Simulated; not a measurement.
**Optical response of KI**

What colour and refractive index does KI have at this level of theory?

Calculated with an electronic-structure code; DFT, PBE, plane-wave PAW, default files, scalar-relativistic, independent-particle optical response without local fields.

**1. The structure**

Symmetry: Fm-3m, No. 225, cubic system. The conventional cell has a = 7.066 Å, b = 7.066 Å, c = 7.066 Å, α = 90.00°, β = 90.00°, γ = 90.00°. Nearest to I lie 6 K at 3.53 Å. Nearest to K lie 6 I at 3.53 Å. Farther neighbours, and contacts between anions beyond the nearest, are not listed.

**2. Ground state and bands**

The self-consistent density comes first; it also tells whether there is a gap, which decides the occupations and the need for a Drude term.

This step: DFT, PBE, plane-wave PAW, default files, scalar-relativistic, ground state.

Input file input.yaml:

```yaml
crystal:
  lattice:
    - [0.0, 3.532775, 3.532775]
    - [3.532775, 0.0, 3.532775]
    - [3.532775, 3.532775, 0.0]
  atoms:
    - { symbol: I, position: [0.5, 0.5, 0.5] }
    - { symbol: K, position: [0.0, 0.0, 0.0] }
kpoints:
  mp_grid: { grid: [6, 6, 6] }
  band_path:
    path:
      - [[0.0, 0.0, 0.0], [0.5, 0.0, 0.5], [0.5, 0.25, 0.75], [0.375, 0.375, 0.75], [0.0, 0.0, 0.0], [0.5, 0.5, 0.5], [0.625, 0.25, 0.625], [0.5, 0.25, 0.75], [0.5, 0.5, 0.5], [0.375, 0.375, 0.75]]
      - [[0.625, 0.25, 0.625], [0.5, 0.0, 0.5]]
    npoints: 6
scf:
  occupations: { method: fermi_dirac, width: 0.05 }
  n_extra_bands: 6
hamiltonian:
  xc: pbe
  pseudopotentials: { kind: paw }
output:
  forces: true
  stress: true
  populations: true
  write_bands: true
  write_density: true
  write_potential: true
  elf: true
  volumetric_format: npy
```

Launch:

```bash
$ dft run input.yaml --threads 4 --pin off --max-ram 8192MiB --backend cpu --events-out ev --progress --plain --runs-dir out
```

Output:

```text
scf.n_extra_bands = 6 over 13 filled bands (N_el = 26.0): the run solves 19 bands
Engine: dft, x86_64-unknown-linux-gnu
Pseudopotentials: kind: paw
Pseudopotential: I, paw, valence charge 17, recommended cutoff 420 eV (normal), I.paw
Pseudopotential: K, paw, valence charge 9, recommended cutoff 420 eV (normal), K.paw
Functional definition: PBE
  parameter kappa = 0.804
  parameter beta = 0.066725
  exchange = pbe_x(kappa = kappa, mu = beta*pi^2/3)
  correlation = pbe_c(beta = beta)
Crystal: 2 atoms, lattice volume = 88.182 Å³
Basis set: ecut = 420 eV, 1759 PW (Γ), exchange–correlation on 72×72×72 points (8 copies of the dense FFT grid, shifted against one another)
Bands: 19, of which v1, the nominal top of the filled ones, is band 13 counted from 1 (12 counted from 0)
Symmetry: 48 space group operations
Space group: Fm-3m (ITA 225), of the structure as read, at distance tolerance 4.5e-5 Å
k-points: 16 of 216
Non-local potential: I, projectors of the file, l = 0: 2, l = 1: 2, l = 2: 2, l = 3: 2
Non-local potential: K, projectors of the file, l = 0: 3, l = 1: 2, l = 2: 2
PAW form: soft (Blöchl's): semilocal exchange-correlation on the pseudo side does not see the compensation charge
PAW one-centre angular grid: I, 590 points (default); XC on 64 Gauss nodes
PAW one-centre angular grid: K, 110 points (default); XC on 64 Gauss nodes
Initial density: superposition of atomic densities (neutral atoms: chi_scale 0, normalization atom), corrected by the library's trained network
Initial wavefunctions: pseudopotential atomic-orbital guess
Functional: x = pbe(κ = 0.804, μ = 0.219515), c = pbe(β = 0.066725)
SCF iter   1: F=—  HF=-9053.690496 eV  |F-HF|=—  |Δ(HF+E_count)|=         —  Δρ=2.45e-4  dr2=4.79e-5  ethr=1.77e-3  ⟨swp⟩=7.4  Hψ=1781  notcnv=0  defer=2
preconditioner: auto → none  [insulator: Δε(μ)=3.960 eV  Ē_g=14.328 eV  σ=0.050 eV  W_gap=1.00  n_scr=14 (ndim 8)  ℏωp=14.8 eV  f_vac=0.139  D(μ)=0.00/eV (n_scr^D=0)  ε∞_Penn≈2.1]
SCF iter   2: F=—  HF=-9053.690002 eV  |F-HF|=—  |Δ(HF+E_count)|=   4.95e-4  Δρ=3.18e-4  dr2=1.77e-4  ethr=1.84e-7  ⟨swp⟩=3.6  Hψ=869  notcnv=0  defer=5
SCF iter   3: F=—  HF=-9053.689947 eV  |F-HF|=—  |Δ(HF+E_count)|=   5.46e-5  Δρ=1.67e-4  dr2=4.48e-5  ethr=1.84e-7  ⟨swp⟩=2.0  Hψ=485  notcnv=0  defer=5
SCF iter   4: F=—  HF=-9053.689941 eV  |F-HF|=—  |Δ(HF+E_count)|=   5.70e-6  Δρ=2.46e-5  dr2=7.80e-7  ethr=1.72e-7  ⟨swp⟩=2.0  Hψ=485  notcnv=0  defer=5
iter 5 did not close the SCF: its close was put off for the readings that it lacked (scf_convergence_deferred on its scf_iter line)
SCF iter   5: F=-9053.689942 eV  HF=-9053.689942 eV  |F-HF|=6.60e-8  |Δ(HF+E_count)|=   9.98e-7  Δρ=6.81e-6  dr2=6.59e-8  ethr=3.00e-9  ⟨swp⟩=2.0  Hψ=485  notcnv=0  defer=5
SCF iter   6: F=-9053.689942 eV  HF=-9053.689942 eV  |F-HF|=1.68e-8  |Δ(HF+E_count)|=   2.42e-8  Δρ=2.83e-6  dr2=1.51e-8  ethr=2.54e-10  ⟨swp⟩=9.8  Hψ=2143  notcnv=0
SCF 1 converged in 6 iterations: F = -9053.689942 eV  dr2 = 1.51e-8
  greatest PAW one-centre occupation: 0.999 electrons in one spin orbital (limit 2), on the I atom at site 0 (counted from 0), in its partial waves of l = 2
NSCF: frozen V_eff on 62 k-points
SCF converged after 6 iterations
Free energy (F): -9053.689942 eV
Harris-Foulkes:  -9053.689942 eV  (|F-HF|=1.68e-8)
Internal energy: -9053.689942 eV  (E = F + TS)
E sigma→0 (E₀):  -9053.689942 eV
Fermi energy:    4.301434 eV
--- Per-component energies (eV) ---
  E_band       = -521.551905
  E_kinetic    = 443.092369
  E_local      = -2830.528669  (includes V_loc(G=0)·N_el)
  E_nonlocal   = -77.391115
  E_hartree    = 1342.096538
  E_xc         = -263.476397
  E_vxc        = -293.790997  (∫ρ·V_xc dr)
  E_paw        = -5599.050304  (= ΣΔE_a)
  E_vpaw       = -447.119085  (= ΣTr[D̂ρ^β])
  E_aug_tail   = -0.000007  (compensation charges beyond the density's cutoff)
  E_ewald      = -2068.432357
  E_smearing   = -0.000000  (= −TS)
  E_closure    = -0.000000  (closes the sum)
  Σ components = -9053.689942   (vs F -9053.689942, Δ=0.00e0)
--- Forces (eV/Å), atoms counted from 1 ---
  atom   1  I      0.00000000    -0.00000000    -0.00000000
  atom   2  K     -0.00000000     0.00000000     0.00000000
  max |Σ_I F_I| component: 5.45e-29 eV/Å
--- Stress (GPa, compression-positive) ---
        0.585840      -0.000000      -0.000000
       -0.000000       0.585840       0.000000
        0.000000       0.000000       0.585840
  P = ⅓ Tr σ = 0.5858 GPa (5.858 kbar)
--- Band table (eV; the first three rows and the last of 16) ---
  k-point 0: bands = [... 9 lower, -8.2352, 2.2666, 2.2666, 2.2666, 6.2335, 8.7737, 8.7737, 8.7737, ... 2 higher]
  k-point 1: bands = [... 9 lower, -8.1627, 1.8494, 2.1762, 2.1762, 6.8564, 8.6929, 9.0642, 9.0642, ... 2 higher]
  k-point 2: bands = [... 9 lower, -8.0245, 1.2129, 2.0087, 2.0087, 7.6207, 9.2921, 9.7694, 9.7694, ... 2 higher]
  k-point 15: bands = [... 9 lower, -8.0483, 1.3976, 1.7058, 1.7238, 7.9401, 8.6670, 9.6795, 10.5848, ... 2 higher]
--- Löwdin populations: 2 sites ---
  site symbol       q [e]
     0      I     17.6472
     1      K      8.3031
  spilling = 0.001913 (of n_electrons = 26.000000)
```

It took 1 s on 4 threads of Intel Xeon Platinum 8488C (Sapphire Rapids), shared host; peak memory 0.42 GiB.

Numbers from this step:

```
free energy                  : -9053.6899 eV
Fermi energy                 : 4.301 eV
gap by band count            : 3.967 eV
electrons                    : 26
symmetry operations          : 48
pressure                     : 0.5858 GPa
gap on the k-mesh            : 3.967 eV
volume                       : 88.18 Å³
gap on the path              : 3.967 eV
least direct gap on the path : 3.967 eV
```

There is a gap, 3.97 eV on the path, so no carriers' term is needed. The cell is left with a pressure of 0.6 GPa, as it stands unrelaxed at this level.

The electronic bands at the labelled points (eV, zero at the Fermi level; v1 is the highest filled band, c1 the lowest empty one):

```tsv
point	v3	v2	v1	c1	c2	c3	c4
Γ	-2.04	-2.04	-2.04	1.93	4.47	4.47	4.47
halfway	-2.82	-2.24	-2.24	3.26	3.50	5.58	5.86
X	-3.03	-2.40	-2.40	2.91	3.74	6.07	6.67
halfway	-2.96	-2.52	-2.52	3.33	4.14	5.85	6.28
W	-2.76	-2.76	-2.63	4.44	4.44	4.61	6.15
halfway	-2.85	-2.76	-2.50	3.83	4.61	5.14	6.20
K	-2.89	-2.79	-2.42	3.58	4.61	5.59	6.24
halfway	-2.90	-2.34	-2.27	3.51	4.26	5.17	5.37
Γ	-2.04	-2.04	-2.04	1.93	4.47	4.47	4.47
halfway	-2.79	-2.21	-2.21	3.03	4.54	5.08	5.08
L	-3.35	-2.37	-2.37	3.49	5.67	6.13	6.13
halfway	-3.19	-2.55	-2.39	3.87	5.02	5.51	6.30
U	-2.89	-2.79	-2.42	3.58	4.61	5.59	6.24
halfway	-2.85	-2.76	-2.50	3.83	4.61	5.14	6.20
W	-2.76	-2.76	-2.63	4.44	4.44	4.61	6.15
halfway	-3.14	-2.58	-2.42	4.01	4.82	5.36	6.23
L	-3.35	-2.37	-2.37	3.49	5.67	6.13	6.13
halfway	-3.19	-2.55	-2.39	3.87	5.02	5.51	6.30
K	-2.89	-2.79	-2.42	3.58	4.61	5.59	6.24
jump to U	-2.89	-2.79	-2.42	3.58	4.61	5.59	6.24
halfway	-2.99	-2.52	-2.41	3.11	3.98	6.18	6.30
X	-3.03	-2.40	-2.40	2.91	3.74	6.07	6.67
```

The electronic bands as a text plot (rows in eV, shown from -3.4 to 5.2 only):

```
    5.0 |+ ++        + +  ++++++  +   ++    +++  +  + +    ++
    4.7 | +          +++++ ++  +++ ++++        +++++++       +
    4.3 |++         + +   ++++++++++++            +++         +
    3.9 |  ++   + ++ + +                    +++  +   +     ++  +
    3.6 |    +++ +  +   ++   ++         ++++   ++     +++++  +  +
    3.2 |    +++   +                   +                      ++
    2.9 |       +++            +      +                         +
    2.5 |  ++                       ++
    2.2 | +                     ++ +
    1.8 |+                        +
    1.5 |
    1.1 |
    0.7 |
    0.4 |
    0.0 |
   -0.3 |
   -0.7 |
   -1.0 |
   -1.4 |
   -1.8 |
   -2.1 |*****               **********
   -2.5 |  ** ******************    ** **************************
   -2.8 |    ***    *******  **       *      ********       ****
   -3.2 |       ****      ***          *******      *********   *
         Γ       X    W  K        Γ      L     U  W     L   K|U X
```

Electrostatic potential energy in the ac plane of the conventional cell at fractional y = 0.000, with atoms of I and K within 0.2 Å of it. With pseudopotentials it is smooth inside the atoms' cores, unlike the true potential.

Ten even steps from '0' (-38 eV) to '9' (8 eV), each cell a mean:
```
00589996599757999720
14799997556568999852
77899999765689999987
99999999998999999999
99999999999999999999
99999999999999999999
78999999988899999987
55799998754689999865
86589997400268999657
98579997100048998569
97579997200058999659
65689998521479999755
56899999877789999976
89999999999999999999
99999999999999999999
99999999999999999999
88999999877899999998
46899998655579999875
02689996578658999740
00489985699857999710
```

ELF in the ac plane of the conventional cell at fractional y = 0.000, with atoms of I and K within 0.2 Å of it. It is the smooth field of the valence electrons, not physical close to the nuclei.

Ten even steps from '_' (0.02) to '@' (0.86), each cell a mean:
```
%%@@@@--__==%%##++::::==##%%##::..##@@@@
@@@@##::__==%%%%##++++**##%%##..__++@@@@
##**--____--##%%%%####%%%%%%++..__..++##
..________..++##%%%%%%%%%%**--________..
::......____..--====++====::______....::
####**==..______________________--++####
%%%%%%##==..____::--==--..____::**%%%%%%
**##%%%%**..__--##@@@@%%++..__==%%%%####
--++##%%##..__**@@@@@@@@%%--__==%%%%**==
----**%%##::..##@@%%##@@@@==__++%%##++::
::==##%%##::..##@@@@%%@@@@--__==%%##++::
++**##%%##..__++@@@@@@@@##::__==%%%%##++
##%%%%%%++..__..++####**--____--##%%%%##
%%%%%%**--________....________..++##%%%%
++====::______....::::......____..--====
____________--++########**==..__________
==--..____::**%%%%%%%%%%%%##==..____::--
@@%%++..__==%%%%####**##%%%%**..__--##@@
@@@@%%--__==%%%%**==--++##%%##..__**@@@@
##@@@@==__++%%##++::----**%%##::..##@@%%
```

**3. Spectrum**

With the density converged, the vertical transitions are summed over the zone.

This step: DFT, PBE, plane-wave PAW, default files, scalar-relativistic, independent-particle optical response without local fields.

input.yaml, the sections that differ from step 2:

```yaml
kpoints:
  mp_grid: { grid: [6, 6, 6] }
scf:
  occupations: { method: fixed }
output:
  optics:
    e_range: [0, 22]
    de: 0.05
    sigma: 0.1
    nscf_kmesh: { grid: [10, 10, 10] }
    bands: { spectra_wanted_up_to: 22 }
# crystal, hamiltonian: as in step 2
```

Output:

```text
[...]
Crystal: 2 atoms, lattice volume = 88.182 Å³
Basis set: ecut = 420 eV, 1759 PW (Γ)
Bands: 17, of which v1, the nominal top of the filled ones, is band 13 counted from 1 (12 counted from 0)
Symmetry: 48 space group operations
[...]
k-points: 16 of 216
[...]
SCF iter   1: F=—  HF=-9053.690655 eV  |F-HF|=—  |Δ(HF+E_count)|=         —  Δρ=2.43e-4  dr2=3.55e-5  ethr=1.77e-3  ⟨swp⟩=5.4  Hψ=1261  notcnv=0  defer=29
[...]
SCF iter   9: F=-9053.689942 eV  HF=-9053.689942 eV  |F-HF|=1.09e-11  |Δ(HF+E_count)|=  2.91e-11  Δρ=6.31e-8  dr2=6.41e-12  ethr=1.00e-12  ⟨swp⟩=6.8  Hψ=1341  notcnv=0
SCF 1 converged in 9 iterations: F = -9053.689942 eV  dr2 = 6.41e-12
[...]
NSCF: frozen V_eff on 47 k-points
[...]
output.optics: what the bands over the 55 summed would add to eps1, eps2 and the energy-loss function is held between a lower and an upper bound (5 Lanczos steps). eps1, eps2 and their loss function (loss_summed_bands) are given on every row as the summed bands alone make them. Along an axis, on a row where the two bounds hold the loss function to about 1 % of the greater of itself and 0.5 % of |1/eps|, its cell (loss_completed) is given, with the completed eps1 and eps2 that it is formed of (a cell that is left empty reads nan in the table and null in the record). The two bounds hold it so along every axis on all 441 rows up to 22.000 eV. [rest of the remark cut]
SCF converged after 9 iterations
Free energy (F): -9053.689942 eV
[...]
Internal energy: -9053.689942 eV  (E = F + TS)
E sigma→0 (E₀):  -9053.689942 eV
Fermi energy:    2.266727 eV
[...]
--- Band table (eV; the first three rows and the last of 16) ---
  k-point 0: bands = [... 9 lower, -8.2351, 2.2667, 2.2667, 2.2667, 6.2336, 8.7736, 8.7736, 8.7736]
  k-point 1: bands = [... 9 lower, -8.1626, 1.8495, 2.1763, 2.1763, 6.8564, 8.6929, 9.0642, 9.0642]
  k-point 2: bands = [... 9 lower, -8.0244, 1.2130, 2.0088, 2.0088, 7.6207, 9.2921, 9.7694, 9.7694]
  k-point 15: bands = [... 9 lower, -8.0482, 1.3977, 1.7059, 1.7239, 7.9401, 8.6670, 9.6795, 10.5848]
```

Wall time 9.4 s (4 threads); peak memory 0.97 GiB.

Read from the output:

* electronic dielectric constant ε∞, mean of the axes: 3.239
* absorption onset, first axis (α over 10⁴ cm⁻¹, or the direct gap if that lies higher): 3.968 eV
* main peak of Im epsilon, first axis: 7.731 eV
* centre of weight of the strongest loss peak in the window: 10.22 eV
* least direct gap on the mesh: 3.967 eV
* bands summed: 55
* spectra valid up to: 30.39 eV
* program's estimate of the k-sum error in Im epsilon: 0.06 %
* electrons in the f-sum: 19.99

The Im ε, any direction has structure finer than the step of the table below, so its rows give means over 1 eV. Peaks (eV: height): 6.0: 6.62, 7.8: 6.82, 10.9: 1.47, 13.0: 1.77, 20.6: 1.81.

Im ε, any direction against photon energy; means over each step:

```tsv
photon energy (eV)	Im ε, any direction
3	0
4	0.245
5	1.30
6	5.69
7	3.97
8	4.76
9	2.81
10	0.649
11	0.908
12	0.631
13	1.45
14	0.520
15	0.298
16	0.303
17	0.310
18	0.570
19	0.755
20	1.06
21	0.992
```

Re ε, any direction against photon energy:

```tsv
photon energy (eV)	Re ε, any direction
0	3.24
1	3.28
2	3.43
3	3.76
4	4.73
5	5.70
6	4.47
7	2.22
8	-1.40
9	-1.41
10	-0.478
11	-0.0816
12	1.07
13	0.455
14	0.220
15	0.688
16	0.765
17	1.11
18	1.14
19	1.20
20	1.37
21	0.121
22	0.676
```

The loss function −Im 1/ε at q → 0, any direction has structure finer than the step of the table below, so its rows give means over 0.5 eV. Peaks (eV: height): 10.20: 2.41, 11.35: 1.82, 14.30: 2.05, 21.10: 1.34.

Table of loss function −Im 1/ε at q → 0, any direction by energy loss; means over each step:

```tsv
energy loss (eV)	loss function −Im 1/ε at q → 0, any direction
3.5	0
4.0	0.00829
4.5	0.0260
5.0	0.0309
5.5	0.0505
6.0	0.102
6.5	0.188
7.0	0.206
7.5	0.148
8.0	0.213
8.5	0.287
9.0	0.286
9.5	0.351
10.0	1.29
10.5	1.14
11.0	0.893
11.5	1.44
12.0	0.387
12.5	0.452
13.0	0.562
13.5	1.20
14.0	1.60
14.5	1.43
15.0	0.559
15.5	0.569
16.0	0.460
16.5	0.289
17.0	0.218
17.5	0.281
18.0	0.346
18.5	0.340
19.0	0.366
19.5	0.430
20.0	0.350
20.5	0.474
21.0	1.05
21.5	0.509
```

Table of refractive index n and extinction k by photon energy:

```tsv
photon energy (eV)	n	k
0	1.80	0
1	1.81	0
2	1.85	0
3	1.94	0
4	2.18	0.0364
5	2.40	0.219
6	2.49	1.32
7	1.77	0.963
8	1.30	1.76
9	1.00	1.55
10	0.361	0.780
11	0.779	0.830
12	1.05	0.159
13	1.07	0.829
14	0.641	0.437
15	0.846	0.166
16	0.892	0.173
17	1.06	0.122
18	1.10	0.265
19	1.15	0.327
20	1.22	0.331
21	0.691	0.597
22	1.28	0.983
```

Values under 1 per cm are given as 1. The absorption coefficient, any direction by photon energy:

```tsv
photon energy (eV)	absorption coefficient, any direction (1/cm)
0.000	1
0.500	1
1.000	1
1.500	1
2.000	1
2.500	1
3.000	1
3.500	1
4.000	14743
4.500	69348
5.000	1.1e5
5.500	3.2e5
6.000	8.1e5
6.500	9.3e5
7.000	6.8e5
7.500	9.8e5
8.000	1.4e6
8.500	1.2e6
9.000	1.4e6
9.500	1.3e6
10.000	7.9e5
10.500	4.3e5
11.000	9.3e5
11.500	4.3e5
12.000	1.9e5
12.500	7.5e5
13.000	1.1e6
13.500	1.0e6
14.000	6.2e5
14.500	3.2e5
15.000	2.5e5
15.500	3.2e5
16.000	2.8e5
16.500	2.1e5
17.000	2.1e5
17.500	3.8e5
18.000	4.8e5
18.500	4.7e5
19.000	6.3e5
19.500	8.3e5
20.000	6.7e5
20.500	1.4e6
21.000	1.3e6
21.500	5.6e5
22.000	2.2e6
```

(Part 1 of 2 ends here.)

[Long decimals in the printed logs are rounded to 6 places.]

[Logs are printed without paths, hosts, clocks, repeated set-up lines and the standing remarks that a program may print on its own settings, such as how far it seeks lower states.]

[Hosts, paths, dates, database ids (printed as entryN), source tags and the programs' standing remarks are cut or masked in the printed files.]

[Where the starting crystal was built by hand or by swapping elements, it need not be the compound's stable phase.]

[The count of steps not shown may lack steps that the program refused or didn't finish.]
